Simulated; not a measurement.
# A ladder of settings on rapidly quenched Fe28Mg34Si38 (at. %) (92 atoms), part 3 of 3

Aim: see how far forces, energy and pressure of rapidly quenched Fe28Mg34Si38 (at. %) (92 atoms) move when the settings change, and what each change costs. A setting counts as converged where the r.m.s. difference of forces stays under 1 % of the r.m.s. force.

Kohn-Sham DFT, PBE, PAW (set soft_2), plane waves.

The cell: 26 Fe, 31 Mg and 35 Si. The quench rate of 100 K/ps is many orders above laboratory rates. The network of bonds at the start is that of the classical potential that made the cell. Sampling is at Γ alone, for a cell whose shortest periodic width is 12 Å.

So far. Step 6 (Functional revPBE): Forces differ from the reference by 54 meV/Å r.m.s., 9.9 % of their size; the pressure by +1.3 GPa. Step 7 (A changed input): The change made on purpose: basis.ecutrho_ratio = 1.

### 9. What the reference run shows

The comparisons rest on this run, so its electronic structure is set out here.

Length of the force by element:

| element | coordination | atoms | mean length of the force (eV/Å) | spread | least | most |
| --- | --- | --- | --- | --- | --- | --- |
| Fe | all | 26 | 1.12 | 0.487 | 0.361 | 2.15 |
| Mg | all | 31 | 0.471 | 0.207 | 0.0589 | 0.923 |
| Si | all | 35 | 0.871 | 0.505 | 0.191 | 2.67 |

Magnetic moments by element:

```
element  coordination  atoms  mean moment (μB)  spread    least    most
     Fe           all     26              1.82   0.427    0.793    2.35
     Mg           all     31            0.0011  0.0092  -0.0183  0.0235
     Si           all     35           -0.0275  0.0308  -0.0823  0.0232
```

Density of states as counts of states in windows of 1 eV (from the Fermi level), total and the larger projections:

```csv
from (eV),to (eV),total up,total down,Fe d,Si p,Si s,Mg s
-14,-12,0.0,0.0,0.0,0.0,0.0,0.0
-12,-11,1.0,1.0,0.0,0.3,1.1,0.1
-11,-10,3.5,3.5,0.1,0.9,3.9,0.2
-10,-9,6.3,6.3,0.4,1.9,7.6,0.7
-9,-8,7.9,7.6,1.1,2.0,9.8,1.0
-8,-7,8.8,8.7,1.5,2.4,11.2,1.3
-7,-6,7.5,7.6,1.3,3.6,8.4,0.8
-6,-5,8.6,5.1,3.2,6.5,1.2,1.1
-5,-4,20.9,15.5,10.5,16.4,2.0,4.9
-4,-3,38.1,22.2,27.8,22.0,2.3,5.4
-3,-2,45.6,30.7,43.1,21.7,2.0,5.8
-2,-1,52.2,37.7,60.0,16.8,2.1,5.4
-1,0,27.9,35.9,34.3,15.2,2.1,5.2
0,1,22.6,47.0,36.3,15.6,2.5,5.8
1,2,21.1,34.0,18.9,14.8,2.2,6.0
2,3,22.0,24.4,6.9,13.2,2.1,4.9
3,4,21.2,22.9,3.9,11.2,1.7,3.3
```

The stored curve holds about 410 of the 866 electrons; the rest, give or take the few that broadening carries across the Fermi level, lie in deeper levels below its range.

The levels nearest the highest filled one (over half full), pooled over k-points and spins:

```
level less the highest filled one (eV)  occupation
                               -0.0627       0.959
                               -0.0535       0.941
                               -0.0354       0.886
                               -0.0209       0.813
                               -0.0209       0.813
                                     0       0.653
                                0.0204       0.454
                                 0.049       0.209
                                0.0614       0.139
                                0.0746       0.087
                                0.0943       0.042
                                 0.105       0.028
```

Spin density in the bc plane at fractional x = 0.731, with atoms of Fe and Mg and Si within 0.2 Å of it.

Ten even steps from '0' (0.0 e/Å³) to '9' (3.7 e/Å³), each cell a mean:
```
00000000000000000287100000000000000
00000000000000000022000000000000000
00000000000001100000000000000000000
00000000000017620000000000000000000
00000000000003310000000000000000000
00000000000000000000000000000000000
00000000000000000000000000000000000
00000000000000000000000000000000000
00000000000000000001331000000000000
00000000000000000002661000000000000
00000000000000000000110000000000000
00000000000000000000000000000000000
00000000000000000110000000000000000
00000000000000001594000000000000000
00000000000000000352000146200000000
00000000000000000000000158200000000
00000000000000000000000001000000000
00000000000000121000000000000000000
00000000000000143000000000000000000
00000000000000010000012100000000000
00000000000000000000023100000000000
00000000000000000000000000000000000
00000000000000000000000000000000000
00000000000000000122000000000000000
```
Columns run along b (12.3 Å), rows up along c (12.3 Å). Atoms in or near the plane, at fractional coordinates: Fe at (0.52, 0.42), Fe at (0.39, 0.84), Fe at (0.71, 0.36), Fe at (0.59, 0.60), Fe at (0.53, 0.97), Mg at (0.18, 0.69), Mg at (0.92, 0.97), Si at (0.94, 0.70), Si at (0.26, 0.29).

Valence density in the bc plane at fractional x = 0.731, with atoms of Fe and Mg and Si within 0.2 Å of it. It is the smooth field of the valence electrons, not physical close to the nuclei.

Ten steps, logarithmic in the rise over the least value, from '0' (0 e/Å³) to '9' (24 e/Å³), each cell a mean:
```
00000000000000113799621111100027983
00000000000011112576422222110015761
00000000001146642222111232110000000
00000000001369973111111222110000000
00000000001258852111111122211100111
11000011000113321111111122112111111
11001587300011221111111111112222111
11001698400011222111222111112221111
10000243100011222225775211111111111
00000000000001111126996211122111111
00000000000000000114663111233211000
21000000000000000112211111233210001
64100000000000012565211111111100014
42000000000000015898411234311000002
00000000111000114787312589631000000
00000011111111111332112589731000000
00000011101211122211111245321000000
10000011111222576421111111111111111
11000001111113688521222211122111111
11100000111111354212467521111112111
11000000011000111112478631111111111
10000000111100000011244311000001111
00000000011100000122211100000000111
00000000000000012577421110000003541
```
Columns run along b (12.3 Å), rows up along c (12.3 Å). Atoms in or near the plane, at fractional coordinates: Fe at (0.52, 0.42), Fe at (0.39, 0.84), Fe at (0.71, 0.36), Fe at (0.59, 0.60), Fe at (0.53, 0.97), Mg at (0.18, 0.69), Mg at (0.92, 0.97), Si at (0.94, 0.70), Si at (0.26, 0.29).

The cell holds a total moment of 47.0 μB; no search proves this magnetic order the lowest. Within 0.4 eV of the Fermi level the largest share is Fe d (58 % of the projected weight).

### 10. Local order

These statistics describe the geometry on which the runs were made.

Density 2.84 g/cm³, 20.28 Å³ an atom.

Pair distribution functions g(r), in bins of 0.2 Å:

```
r (Å)  total  Si-Si  Si-Mg  Si-Fe  Mg-Mg  Mg-Fe  Fe-Fe
 2.10   0.19   0.00   0.00   0.88   0.00   0.00   0.00
 2.30   2.04   0.45   0.00   8.37   0.00   0.00   2.33
 2.50   2.05   2.14   0.21   4.23   0.00   0.00   9.79
 2.70   1.44   0.86   1.76   1.73   0.00   0.00   6.23
 2.90   1.45   1.28   2.83   0.58   1.99   0.54   1.08
 3.10   1.11   0.25   1.95   0.35   2.58   0.67   0.91
 3.30   0.93   0.89   0.94   0.36   2.46   0.50   1.38
 3.50   0.97   1.56   0.79   0.47   2.29   0.60   0.88
 3.70   0.90   1.95   0.71   0.42   1.13   0.40   1.76
 3.90   1.00   1.26   0.90   1.08   0.40   0.73   2.17
 4.10   1.04   1.22   0.69   1.41   0.55   0.55   2.74
 4.30   0.93   0.79   0.66   1.15   1.08   0.40   2.47
 4.50   0.99   0.95   0.71   1.33   1.23   0.78   1.19
 4.70   0.99   0.98   0.71   1.47   1.12   0.63   1.21
 4.90   0.98   0.65   0.80   1.40   1.48   0.54   1.47
 5.10   1.09   1.21   1.01   1.29   1.13   0.92   0.93
 5.30   1.02   0.87   1.02   1.05   1.38   0.95   0.86
 5.50   1.20   1.08   1.19   1.16   1.54   1.27   0.86
 5.70   0.94   0.82   0.90   0.98   0.85   1.08   1.01
 5.90   0.95   1.08   0.82   1.03   1.19   0.76   1.01
 6.10   0.99   1.04   1.03   0.81   0.71   1.30   0.88
```

A closer look about Si58, which bears the longest force: 10 atoms, nearest first, numbered in the order of the input, with positions taken from that point.

| atom | x | y | z | distance (Å) | moment (μB) | Fx | Fy | Fz (eV/Å) |
| --- | --- | --- | --- | --- | --- | --- | --- | --- |
| Si58 | 0.00 | 0.00 | 0.00 | 0.00 | -0.06 | -0.78 | 0.21 | 2.55 |
| Fe2 | 1.02 | -0.33 | -1.81 | 2.11 | 1.22 | 0.17 | -1.73 | -1.27 |
| Fe12 | -1.40 | 0.62 | -1.82 | 2.38 | 1.88 | -0.78 | -0.33 | -0.39 |
| Fe11 | 0.18 | 2.17 | -0.99 | 2.39 | 1.77 | 0.47 | 0.68 | 0.25 |
| Fe4 | 2.15 | 1.10 | -0.03 | 2.41 | 2.32 | 0.58 | 0.02 | 0.37 |
| Fe5 | -1.82 | 1.53 | 0.51 | 2.42 | 2.26 | 0.08 | -0.77 | 0.77 |
| Si69 | -1.64 | -1.63 | -1.12 | 2.57 | -0.02 | 0.53 | 0.03 | -0.12 |
| Fe3 | 0.91 | 1.27 | 2.45 | 2.91 | 2.35 | -0.39 | -0.16 | -0.50 |
| Si67 | 0.09 | 3.07 | 1.15 | 3.28 | -0.08 | -0.94 | -0.39 | -0.35 |
| Si80 | 0.40 | 1.31 | -3.20 | 3.48 | -0.06 | -0.90 | 0.75 | -1.54 |

### 11. Summary of results

* free energy per atom: -2156.1054 eV/atom
* pressure: -3.177 GPa
* r.m.s. force component: 0.5467 eV/Å
* wall time of the 6 DFT runs: 26 min

Tightening the reference moves its forces by 0.0017 % with the preset high at the same cutoff, within the tolerance. No finished run tests a higher cutoff or a denser k-mesh on its own, so convergence there is open, and in a cell without a clear gap sampling can be the largest error. Functional LDA (43 %) can't be judged, since the magnetic state or the way of reaching it differed too. Among the changes of functional, dispersion, potentials or spin set against this reference that can be judged, functional RPBE moves the forces most, by 74 meV/Å r.m.s. (13 %). Left aside here: functional LDA (233 meV/Å).

12 levels are partly filled, by over 2 % (at Γ alone): no clear gap opens at this level. Levels of broken or missing bonds inside a gap of the host would look the same. The cell holds a total moment of 47.0 μB; no search proves this magnetic order the lowest.

**Limits.** The force components of 0.55 eV/Å r.m.s. come partly from thermal motion and partly from the difference between the classical potential and DFT. The run was spin polarised, started with 26 parallel moments, ending at 47.0 μB in the cell; that starting order needn't be the real material's, and it bears on forces, charges and levels. The pressure of -3.2 GPa is that of one thermal frame, in which the classical model's bond lengths enter as well as the volume, without the kinetic term.

Wall times in the study that this comes from, which may hold more runs than are used here (Mg31Fe26Si35, 92 atoms, k-mesh 1×1×1, cutoff 420 eV), all on 4 threads of Arm Neoverse V2, shared host:

| run | level | runs | wall time |
| --- | --- | --- | --- |
| SCF and DOS | PBE, spin-polarised | 2 | 3.9 to 5.5 min each |
| SCF and DOS | LDA, spin-polarised | 1 | 4.2 min |
| SCF and DOS | RPBE, spin-polarised | 1 | 4.3 min |
| SCF and DOS | revPBE, spin-polarised | 1 | 4.5 min |
| SCF (altered settings) | PBE, spin-polarised | 1 | 3.4 min |

[Logs are printed without paths, hosts, clocks, repeated set-up lines and the standing remarks that a program may print on its own settings, such as how far it seeks lower states.]

[Hosts, paths, dates, database ids (printed as entryN), source tags and the programs' standing remarks are cut or masked in the printed files.]
